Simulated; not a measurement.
# Quasiparticle gap of GeH/GeH (chair multilayer)

Aim: the quasiparticle gap of GeH/GeH (chair multilayer), starting from PBE.

Method: PBE, then G0W0 on it, plane waves, PAW.

## Step 1: The structure

The cell holds 8 atoms: 4 Ge and 4 H. Its edges and angles: a = 4.090 Å, b = 4.090 Å, c = 47.200 Å, α = 90.0°, β = 90.0°, γ = 120.0°. Regions: layer 1 (GeH), 4 atoms (2 Ge and 2 H); layer 2 (GeH), 4 atoms (2 Ge and 2 H). Vacuum lies along c.

The start is a generated structure, not a measured one. At the settings of the band run the largest force is still 0.05 eV/Å. The Coulomb interaction is cut off across the vacuum.

## Step 2: Relaxing the structure

The structure is relaxed first.

This step: DFT, PBE-D3(BJ), plane waves, PAW; PAW set soft_1.

Input file input.yaml:

```yaml
crystal:
  lattice:
    - [4.09, 0.0, 0.0]
    - [-2.045, 3.5420439015, 0.0]
    - [0.0, 0.0, 47.2]
  atoms:
    - { symbol: Ge, position: [0.3333333333, 0.6666666667, 0.4425847458] }
    - { symbol: Ge, position: [0.6666666667, 0.3333333333, 0.4269067796] }
    - { symbol: H, position: [0.3333333333, 0.6666666667, 0.4756355932] }
    - { symbol: H, position: [0.6666666667, 0.3333333333, 0.3938559322] }
    - { symbol: Ge, position: [0.3333333333, 0.6666666667, 0.5730932204] }
    - { symbol: Ge, position: [0.6666666667, 0.3333333333, 0.5574152542] }
    - { symbol: H, position: [0.3333333333, 0.6666666667, 0.6061440678] }
    - { symbol: H, position: [0.6666666667, 0.3333333333, 0.5243644068] }
  periodic: [true, true, false]
kpoints:
  mp_grid: { grid: [6, 6, 1] }
hamiltonian:
  xc: pbe
  dispersion: d3bj
  pseudopotentials: { kind: paw, paw: { folder: soft_1 } }
scf:
  occupations: { method: fermi_dirac, width: 0.02 }
relax:
  f_tol: 0.01
  max_steps: 100
  cell: {}
```

Started as:

```console
$ dft run input.yaml --threads 4 --pin off --max-ram 17510MiB --backend cpu --events-out ev --progress --plain --runs-dir out
```

Numbers of over 12 decimals in the logs are rounded to 6 here.

What it wrote:

```text
Engine: dft, x86_64-unknown-linux-gnu
Pseudopotentials: kind: paw
Pseudopotential: Ge, paw, valence charge 14, recommended cutoff 420 eV (normal), soft_1/Ge.paw
Pseudopotential: H, paw, valence charge 1, recommended cutoff 420 eV (normal), soft_1/H.paw
Functional definition: PBE
  parameter kappa = 0.804
  parameter beta = 0.066725
  exchange = pbe_x(kappa = kappa, mu = beta*pi^2/3)
  correlation = pbe_c(beta = beta)
Crystal: 8 atoms, lattice volume = 683.784 Å³
Basis set: ecut = 420 eV, 13273 PW (Γ), exchange–correlation on 60×60×640 points (8 copies of the dense FFT grid, shifted against one another)
Bands: 38, of which v1, the nominal top of the filled ones, is band 30 counted from 1 (29 counted from 0)
Symmetry: 12 space group operations
Space group: P-3m1 (ITA 164), of the structure as read, at distance tolerance 8.8e-5 Å
k-points: 7 of 36
Non-local potential: Ge, projectors of the file, l = 0: 2, l = 1: 2, l = 2: 3, l = 3: 1
Non-local potential: H, projectors of the file, l = 0: 2, l = 1: 1
PAW form: soft (Blöchl's): semilocal exchange-correlation on the pseudo side does not see the compensation charge
PAW one-centre angular grid: Ge, 590 points (default); XC on 64 Gauss nodes
PAW one-centre angular grid: H, 110 points (default); XC on 64 Gauss nodes
Initial density: superposition of atomic densities (neutral atoms: chi_scale 0, normalization atom)
Initial wavefunctions: pseudopotential atomic-orbital guess
Functional: x = pbe(κ = 0.804, μ = 0.219515), c = pbe(β = 0.066725)
SCF iter   1: F=—  HF=-17244.332098 eV  |F-HF|=—  |Δ(HF+E_count)|=         —  Δρ=2.49e-2  dr2=3.56e0  ethr=3.10e-3  ⟨swp⟩=11.6  Hψ=1368  notcnv=0
preconditioner: auto → Resta (q_TF=auto, 1.819 Å⁻¹)  ε∞=1.5  [insulator: Δε(μ)=0.932 eV  Ē_g=9.439 eV  σ=0.020 eV  W_gap=1.00  n_scr=68 (ndim 8)  ℏωp=6.4 eV  f_vac=0.740  D(μ)=0.00/eV (n_scr^D=0)  ε∞_Penn≈1.5  vacuum switching on, ρ_ref=6.5e-3 e/Å³]
SCF iter   2: F=—  HF=-17243.502321 eV  |F-HF|=—  |Δ(HF+E_count)|=   8.30e-1  Δρ=1.05e-2  dr2=6.76e-1  ethr=3.10e-3  ⟨swp⟩=3.4  Hψ=438  notcnv=0  defer=15
SCF iter   3: F=—  HF=-17243.339454 eV  |F-HF|=—  |Δ(HF+E_count)|=   1.63e-1  Δρ=1.26e-3  dr2=9.78e-3  ethr=1.13e-3  ⟨swp⟩=4.1  Hψ=424  notcnv=0  defer=15
SCF iter   4: F=—  HF=-17243.337434 eV  |F-HF|=—  |Δ(HF+E_count)|=   2.02e-3  Δρ=5.02e-4  dr2=2.86e-3  ethr=1.63e-5  ⟨swp⟩=5.0  Hψ=638  notcnv=0  defer=15
SCF iter   5: F=—  HF=-17243.337687 eV  |F-HF|=—  |Δ(HF+E_count)|=   2.53e-4  Δρ=2.50e-4  dr2=1.74e-3  ethr=4.77e-6  ⟨swp⟩=4.1  Hψ=564  notcnv=0  defer=15
SCF iter   6: F=—  HF=-17243.337543 eV  |F-HF|=—  |Δ(HF+E_count)|=   1.44e-4  Δρ=1.03e-4  dr2=2.11e-4  ethr=2.89e-6  ⟨swp⟩=1.9  Hψ=282  notcnv=0  defer=15
SCF iter   7: F=—  HF=-17243.337517 eV  |F-HF|=—  |Δ(HF+E_count)|=   2.59e-5  Δρ=3.27e-5  dr2=2.05e-5  ethr=3.52e-7  ⟨swp⟩=3.1  Hψ=513  notcnv=0  defer=15
SCF iter   8: F=—  HF=-17243.337542 eV  |F-HF|=—  |Δ(HF+E_count)|=   2.45e-5  Δρ=5.63e-6  dr2=4.34e-7  ethr=3.42e-8  ⟨swp⟩=2.3  Hψ=336  notcnv=0  defer=15
SCF iter   9: F=-17243.337542 eV  HF=-17243.337542 eV  |F-HF|=1.89e-8  |Δ(HF+E_count)|=   2.80e-7  Δρ=1.45e-6  dr2=2.21e-8  ethr=1.67e-10  ⟨swp⟩=6.1  Hψ=1195  notcnv=0
SCF 1 converged in 9 iterations: F = -17243.337542 eV  dr2 = 2.21e-8
  greatest PAW one-centre occupation: 0.998 electrons in one spin orbital (limit 2), on the Ge atom at site 5 (counted from 0), in its partial waves of l = 2
relax step   1: F+E_penalty+E_count = -17243.33754194 eV  Δ(F+E_penalty+E_count) = +0.000e0 eV  max|allowed force component| = 1.334e-1 eV/Å  Δτ_max = 0.0000 Å  P = -1.536 N/m  Ω = 683.784 Å³  fix = [c, alpha, beta]  reactions: c +0.000 N/m  (9 SCF iters, dr2 threshold 1.00e-7 eV, accepted)
[... from here on, the SCF cycles and remarks between the steps are left out ...]
relax step   2: F+E_penalty+E_count = -17243.37254544 eV  Δ(F+E_penalty+E_count) = -3.500e-2 eV  max|allowed force component| = 4.704e-2 eV/Å  Δτ_max = 0.1500 Å  P = -0.560 N/m  Ω = 673.471 Å³  energy of the carried Pulay correction = +9.141e-4 eV  fix = [c, alpha, beta]  reactions: c -0.000 N/m  (7 SCF iters, dr2 threshold 8.00e-7 eV, accepted)
relax step   3: F+E_penalty+E_count = -17243.39870596 eV  Δ(F+E_penalty+E_count) = -2.616e-2 eV  max|allowed force component| = 9.878e-2 eV/Å  Δτ_max = 0.1951 Å  P = +0.173 N/m  Ω = 663.875 Å³  energy of the carried Pulay correction = +1.777e-3 eV  fix = [c, alpha, beta]  reactions: c +0.000 N/m  (7 SCF iters, dr2 threshold 1.96e-7 eV, accepted)
relax step   4: F+E_penalty+E_count = -17243.41961021 eV  Δ(F+E_penalty+E_count) = -2.090e-2 eV  max|allowed force component| = 6.369e-2 eV/Å  Δτ_max = 0.1956 Å  P = +0.492 N/m  Ω = 663.969 Å³  energy of the carried Pulay correction = +1.769e-3 eV  fix = [c, alpha, beta]  reactions: c +0.000 N/m  (7 SCF iters, dr2 threshold 6.10e-7 eV, accepted)
relax step   5: F+E_penalty+E_count = -17243.42670365 eV  Δ(F+E_penalty+E_count) = -7.093e-3 eV  max|allowed force component| = 3.990e-2 eV/Å  Δτ_max = 0.1941 Å  P = +0.361 N/m  Ω = 665.462 Å³  energy of the carried Pulay correction = +1.634e-3 eV  fix = [c, alpha, beta]  reactions: c +0.000 N/m  (7 SCF iters, dr2 threshold 2.53e-7 eV, accepted)
relax step   6: F+E_penalty+E_count = -17243.42824118 eV  Δ(F+E_penalty+E_count) = -1.538e-3 eV  max|allowed force component| = 1.276e-2 eV/Å  Δτ_max = 0.0628 Å  P = -0.057 N/m  Ω = 670.244 Å³  energy of the carried Pulay correction = +1.203e-3 eV  fix = [c, alpha, beta]  reactions: c -0.000 N/m  (7 SCF iters, dr2 threshold 9.95e-8 eV, accepted)
relax step   7: F+E_penalty+E_count = -17243.42854828 eV  Δ(F+E_penalty+E_count) = -3.071e-4 eV  max|allowed force component| = 1.021e-3 eV/Å  Δτ_max = 0.0158 Å  P = +0.000 N/m  Ω = 669.435 Å³  energy of the carried Pulay correction = +1.276e-3 eV  fix = [c, alpha, beta]  reactions: c +0.000 N/m  (7 SCF iters, dr2 threshold 1.02e-8 eV, accepted)
relax step   8: F+E_penalty+E_count = -17243.42740174 eV  Δ(F+E_penalty+E_count) = +1.147e-3 eV  max|allowed force component| = 7.590e-4 eV/Å  Δτ_max = 0.0000 Å  P = -0.008 N/m  Ω = 669.435 Å³  fix = [c, alpha, beta]  reactions: c -0.000 N/m  stress off target by 8.19e-3 N/m on what of the cell is left free  SCF on the basis re-selected at this cell (its energy is not comparable with the rows above)  (6 SCF iters)
basis re-selected at this cell: Δ(F+E_penalty+E_count) = +1.147e-3 eV, ΔP = -0.009 N/m vs the last step (what re-selecting the basis moved, of the pressure what is left beyond the Pulay correction that the steps carried, after the strain that the cell walked since its last selection, with what the two solves' SCF thresholds leave and, on support functions, any second-order correction that the steps lacked; it is no m [...]
SCF converged after 6 iterations
Free energy (F): -17243.427402 eV
Harris-Foulkes:  -17243.427402 eV  (|F-HF|=1.24e-10)
Internal energy: -17243.427402 eV  (E = F + TS)
E sigma→0 (E₀):  -17243.427402 eV
Fermi energy:    -4.394766 eV
--- Per-component energies (eV) ---
  E_band       = -1346.824838
  E_kinetic    = 422.012858
  E_local      = -214670.378637  (includes V_loc(G=0)·N_el)
  E_nonlocal   = 876.604224
  E_hartree    = 106752.016874
  E_xc         = -319.696418
  E_vxc        = -303.074212  (∫ρ·V_xc dr)
  E_paw        = -8059.665051  (= ΣΔE_a)
  E_vpaw       = -1176.019539  (= ΣTr[D̂ρ^β])
  E_aug_tail   = -0.003651  (compensation charges beyond the density's cutoff)
  E_ewald      = 97756.545751
  E_disp       = -0.863353  (pairwise vdW)
  E_smearing   = -0.000000  (= −TS)
  E_closure    = -0.000000  (closes the sum)
  Σ components = -17243.427402   (vs F -17243.427402, Δ=0.00e0)
--- Forces (eV/Å), atoms counted from 1 ---
  atom   1  Ge     0.00000000    -0.00000000     0.00075901
  atom   2  Ge     0.00000000     0.00000000     0.00007683
  atom   3  H     -0.00000000     0.00000000     0.00069905
  atom   4  H      0.00000000    -0.00000000    -0.00050709
  atom   5  Ge    -0.00000000    -0.00000000    -0.00007683
  atom   6  Ge     0.00000000     0.00000000    -0.00075901
  atom   7  H     -0.00000000     0.00000000     0.00050709
  atom   8  H     -0.00000000    -0.00000000    -0.00069905
  max |Σ_I F_I| component: 1.39e-17 eV/Å
--- 2D stress c σ (N/m, compression-positive) ---
       -0.008188       0.000000       0.000000
        0.000000      -0.008188       0.000000
        0.000000       0.000000      -0.000000
  P = ½ c Tr σ = -0.0082 N/m
--- Relaxed structure (7 steps of the walk, 7 accepted, 1 SCFs on fresh bases) ---
  F+E_penalty+E_count = -17243.42740174 eV   max|allowed force component| = 7.590e-4 eV/Å   (the final SCF, on the basis selected at the relaxed cell)
  cell:  # Å, volume = 669.4347 Å³
    - [4.046857, 0, 0]
    - [-2.023428, 3.504681, 0]
    - [0, 0, 47.2]
  atoms:
    - { symbol: Ge, position: [0.333333, 0.666667, 0.456446] }
    - { symbol: Ge, position: [0.666667, 0.333333, 0.440875] }
    - { symbol: H, position: [0.333333, 0.666667, 0.489213] }
    - { symbol: H, position: [0.666667, 0.333333, 0.408030] }
    - { symbol: Ge, position: [0.333333, 0.666667, 0.559125] }
    - { symbol: Ge, position: [0.666667, 0.333333, 0.543554] }
    - { symbol: H, position: [0.333333, 0.666667, 0.591970] }
    - { symbol: H, position: [0.666667, 0.333333, 0.510787] }
```

Wall time 9.6 s (4 threads of AMD EPYC 9R45, shared host); peak memory 1.2 GiB; 36 s of CPU time.

The steps of the relaxation:

```tsv
step	energy less that of the first step (eV)	largest force component (eV/Å)	volume (Å³)
1	0.0000	0.1334	683.78
2	-0.0350	0.0470	673.47
3	-0.0612	0.0988	663.87
4	-0.0821	0.0637	663.97
5	-0.0892	0.0399	665.46
6	-0.0907	0.0128	670.24
7	-0.0910	0.0010	669.43
8*	-0.0899	0.0008	669.43
```

Relaxation steps marked * repeat the geometry before them on a plane-wave basis chosen anew for their cell, so energy and pressure can jump there.

Forces are held to the 12 operations that the run works with; a distortion that breaks them can't arise in this run.

```tsv
cell as run	before	after	change
a (Å)	4.090	4.047	-1.1 %
b (Å)	4.090	4.047	-1.1 %
```

The atoms that moved most (Å, along periodic axes as changes of fractional coordinates times the final cell, across vacuum about the mean position):

```tsv
atom	dx	dy	dz	length
H7	0.000	0.000	-0.669	0.669
H4	0.000	0.000	0.669	0.669
Ge2	0.000	0.000	0.659	0.659
Ge5	0.000	0.000	-0.659	0.659
Ge1	0.000	0.000	0.654	0.654
Ge6	0.000	0.000	-0.654	0.654
H8	0.000	0.000	-0.641	0.641
H3	0.000	0.000	0.641	0.641
```

## Step 3: Bands along the symmetry lines

Levels along a band path and on the mesh show where this functional puts the band edges.

This step: DFT, PBE, plane waves, PAW; PAW set soft_1.

The cell differs from the one that the last finished run ended in (c 47.200 → 40.600 Å).

Input file input.yaml:

```yaml
crystal:
  lattice:
    - [4.0468565265, 0.0, 0.0]
    - [-2.0234282633, 3.5046805574, 0.0]
    - [0.0, 0.0, 40.6]
  atoms:
    - { symbol: Ge, position: [0.3333333333, 0.6666666667, 0.4493656809] }
    - { symbol: Ge, position: [0.6666666667, 0.3333333333, 0.4312639235] }
    - { symbol: H, position: [0.3333333333, 0.6666666667, 0.4874590013] }
    - { symbol: H, position: [0.6666666667, 0.3333333333, 0.3930794254] }
    - { symbol: Ge, position: [0.3333333333, 0.6666666667, 0.5687360765] }
    - { symbol: Ge, position: [0.6666666667, 0.3333333333, 0.5506343191] }
    - { symbol: H, position: [0.3333333333, 0.6666666667, 0.6069205746] }
    - { symbol: H, position: [0.6666666667, 0.3333333333, 0.5125409987] }
  periodic: [true, true, false]
kpoints:
  mp_grid: { grid: [6, 6, 1] }
  band_path:
    path:
      - [0, 0, 0]
      - [0.5, 0, 0]
      - [0.3333333333333, 0.3333333333333, 0]
      - [0, 0, 0]
    npoints: 10
hamiltonian:
  xc: pbe
  pseudopotentials: { kind: paw, paw: { folder: soft_1 } }
scf:
  occupations: { method: fermi_dirac, width: 0.02 }
  n_extra_bands: 6
output:
  eigenvalues: true
  forces: true
  stress: true
  write_density: true
  write_potential: true
  elf: true
  volumetric_format: npy
```

What it wrote:

```text
[...]
Crystal: 8 atoms, lattice volume = 575.827 Å³
Basis set: ecut = 420 eV, 11295 PW (Γ), exchange–correlation on 60×60×576 points (8 copies of the dense FFT grid, shifted against one another)
Bands: 36, of which v1, the nominal top of the filled ones, is band 30 counted from 1 (29 counted from 0)
Symmetry: 12 space group operations
[...]
k-points: 7 of 36
[...]
SCF iter   1: F=—  HF=-17243.507372 eV  |F-HF|=—  |Δ(HF+E_count)|=         —  Δρ=2.73e-2  dr2=3.52e0  ethr=3.10e-3  ⟨swp⟩=10.9  Hψ=1314  notcnv=0
[...]
SCF iter   9: F=-17242.563992 eV  HF=-17242.563992 eV  |F-HF|=1.38e-8  |Δ(HF+E_count)|=   2.34e-7  Δρ=1.22e-6  dr2=9.77e-9  ethr=1.67e-10  ⟨swp⟩=23.9  Hψ=2350  notcnv=0
SCF 1 converged in 9 iterations: F = -17242.563992 eV  dr2 = 9.77e-9
[...]
NSCF: frozen V_eff on 31 k-points
WARN: The output density's exchange-correlation potential varies sharply where the density is thin. Do not read a vacuum level from v_tot or v_xc, or from such a field of the output density. On a cell that repeats whose density bears no net charge and no dipole along the vacuum's axis use v_es (v_loc + v_h of the components); under efield.dipole_correction with no amplitude use v_es + v_field, which holds any externa [...]
SCF converged after 9 iterations
Free energy (F): -17242.563992 eV
[...]
Internal energy: -17242.563992 eV  (E = F + TS)
E sigma→0 (E₀):  -17242.563992 eV
Fermi energy:    -4.394776 eV
[...]
--- Forces (eV/Å), atoms counted from 1 ---
  atom   1  Ge    -0.00000000     0.00000000    -0.04964273
  atom   2  Ge     0.00000000    -0.00000000    -0.05114218
  atom   3  H      0.00000000    -0.00000000    -0.00839535
  atom   4  H     -0.00000000     0.00000000    -0.01419031
  atom   5  Ge    -0.00000000     0.00000000     0.05114218
  atom   6  Ge     0.00000000    -0.00000000     0.04964273
  atom   7  H      0.00000000    -0.00000000     0.01419031
  atom   8  H     -0.00000000     0.00000000     0.00839535
  max |Σ_I F_I| component: 6.94e-18 eV/Å
--- 2D stress c σ (N/m, compression-positive) ---
        1.026737       0.000000       0.000000
        0.000000       1.026737       0.000000
        0.000000       0.000000       0.000000
  P = ½ c Tr σ = 1.0267 N/m
--- Band table (eV; the first three rows and the last of 7) ---
  k-point 0: bands = [... 26 lower, -4.9403, -4.9403, -4.8865, -4.8865, -3.9183, -3.6350, -1.0468, -0.7842, ... 2 higher]
  k-point 1: bands = [... 26 lower, -6.9564, -6.5523, -5.4614, -5.4020, -2.5315, -2.3878, -1.0698 (-1.0698°), -0.7318 (-0.7318°), ... 2 higher]
  k-point 2: bands = [... 26 lower, -7.5799, -7.3531, -6.1815, -6.1179, -2.9527, -2.6774, -1.0485, -0.5975 (-0.5975°), ... 2 higher]
  k-point 6: bands = [... 26 lower, -8.2030, -8.1135, -7.7134, -7.7134, -1.1101, -0.9031, -0.9031, -0.0447, ... 2 higher]
  ° read free of the cell's end (the report's vacuum.weakly_bound_levels)
```

Wall time 2.9 s (4 threads); peak memory 1 GiB; 11 s of CPU time.

In the SCF lines HF is the Harris–Foulkes energy and dr2 the Hartree energy of the density residual, in eV; the loop may stop once dr2 is under the threshold and the program's other checks hold. Hψ counts applications of the Hamiltonian.

This step gave:

| Item | Value |
| --- | --- |
| filled bands | 30 |
| gap | 0.9682 eV |
| valence top at | Γ |
| conduction bottom at | Γ |
| least direct gap | 0.9682 eV |
| cell height | 40.6 Å |
| thickness between outer atoms | 8.682 Å |
| ionisation potential (top face) | 4.887 eV |
| electron affinity (top face) | 3.918 eV |

Over mesh and path the gap is 0.968 eV, direct, at k = Γ. The program's warnings for this run: xc potential rough in thin density.

Electronic bands along the path, in eV, zero at the top of the highest nominally filled band:

```tsv
point	band 27	band 28	band 29	band 30	band 31	band 32	band 33	band 34
Γ	-0.05	-0.05	0.00	0.00	0.97	1.25	3.84	4.10
halfway	-2.62	-2.14	-0.97	-0.91	2.16	2.41	3.90	4.50
M	-2.94	-2.69	-1.58	-1.51	1.86	1.94	3.61	4.01
halfway	-3.06	-2.72	-2.48	-2.44	3.34	3.48	3.96	4.12
K	-3.32	-3.23	-2.83	-2.83	3.78	3.98	3.98	4.84
halfway	-2.66	-2.33	-1.65	-1.54	3.62	3.67	3.80	3.88
Γ	-0.05	-0.05	0.00	0.00	0.97	1.25	3.84	4.10
```

Electrostatic potential energy in the ca plane at fractional y = 0.333, with atoms of Ge and H within 0.2 Å of it. With pseudopotentials it is smooth inside the atoms' cores, unlike the true potential.

Values in eV, 6 rows by 16 columns, each cell a mean:
```
  0   0   0   0   0   0   0  -2 -12 -12  -2  -1  -3 -14 -10  -2
  0   0   0   0   0   0  -1 -17 -23 -23  -4  -3 -18 -24 -21  -2
  0   0   0   0   0   0  -1 -12 -22 -22  -3  -2 -12 -24 -19  -2
  0   0   0   0   0   0   0  -1  -8  -8  -2  -1  -2  -9  -7  -2
  0   0   0   0   0   0   0   0  -2  -6  -3  -1  -1  -3  -6  -3
  0   0   0   0   0   0   0  -1  -2  -5  -3  -1  -1  -3  -5  -2
```
Columns run along c (16.0 Å, from fractional 0.22 to 0.61 of the cell; values clipped at the 3rd and 97th percentile), rows up along a (4.0 Å). Atoms in or near the plane, at fractional coordinates: Ge at (0.43, 0.67), H at (0.39, 0.67), Ge at (0.55, 0.67), H at (0.51, 0.67).

ELF in the ca plane at fractional y = 0.333, with atoms of Ge and H within 0.2 Å of it. It is the smooth field of the valence electrons, not physical close to the nuclei.

Ten even steps from '0' (0.00 × 1e-1) to '9' (9.99 × 1e-1), each cell a mean:
```
00000000000000013677643456653100134334566410
00000000000000158999985334553001698643345410
00000000000000379999996212343004999731134420
00000000000001479999996232343005999732324420
00000000000000379999996222443003999732234420
00000000000000147999974334553001588543455410
00000000000000002566533456653100023335666411
00000000000000000011101356642211000124665322
00000000000000000000000245433233000013544323
00000000000000000000001245433232000013544323
00000000000000000011111356642110000125665322
```
Columns run along c (16.0 Å, from fractional 0.22 to 0.61 of the cell), rows up along a (4.0 Å). Atoms in or near the plane, at fractional coordinates: Ge at (0.43, 0.67), H at (0.39, 0.67), Ge at (0.55, 0.67), H at (0.51, 0.67).

(Part 1 of 2 ends here.)

[Paths, hosts, dates, memory and timing lines, banners, echoed tables and standing remarks are left out of the program output.]

[Logs are printed without paths, hosts, clocks, repeated set-up lines and the standing remarks that a program may print on its own settings, such as how far it seeks lower states.]

[Runs of the session that timed out or met a known fault of the program may be left out.]

[Cells called generated may have been cut or substituted from an entry of the Crystallography Open Database or the Materials Project.]

[Hosts, paths, dates, database ids (printed as entryN), source tags and the programs' standing remarks are cut or masked in the printed files.]
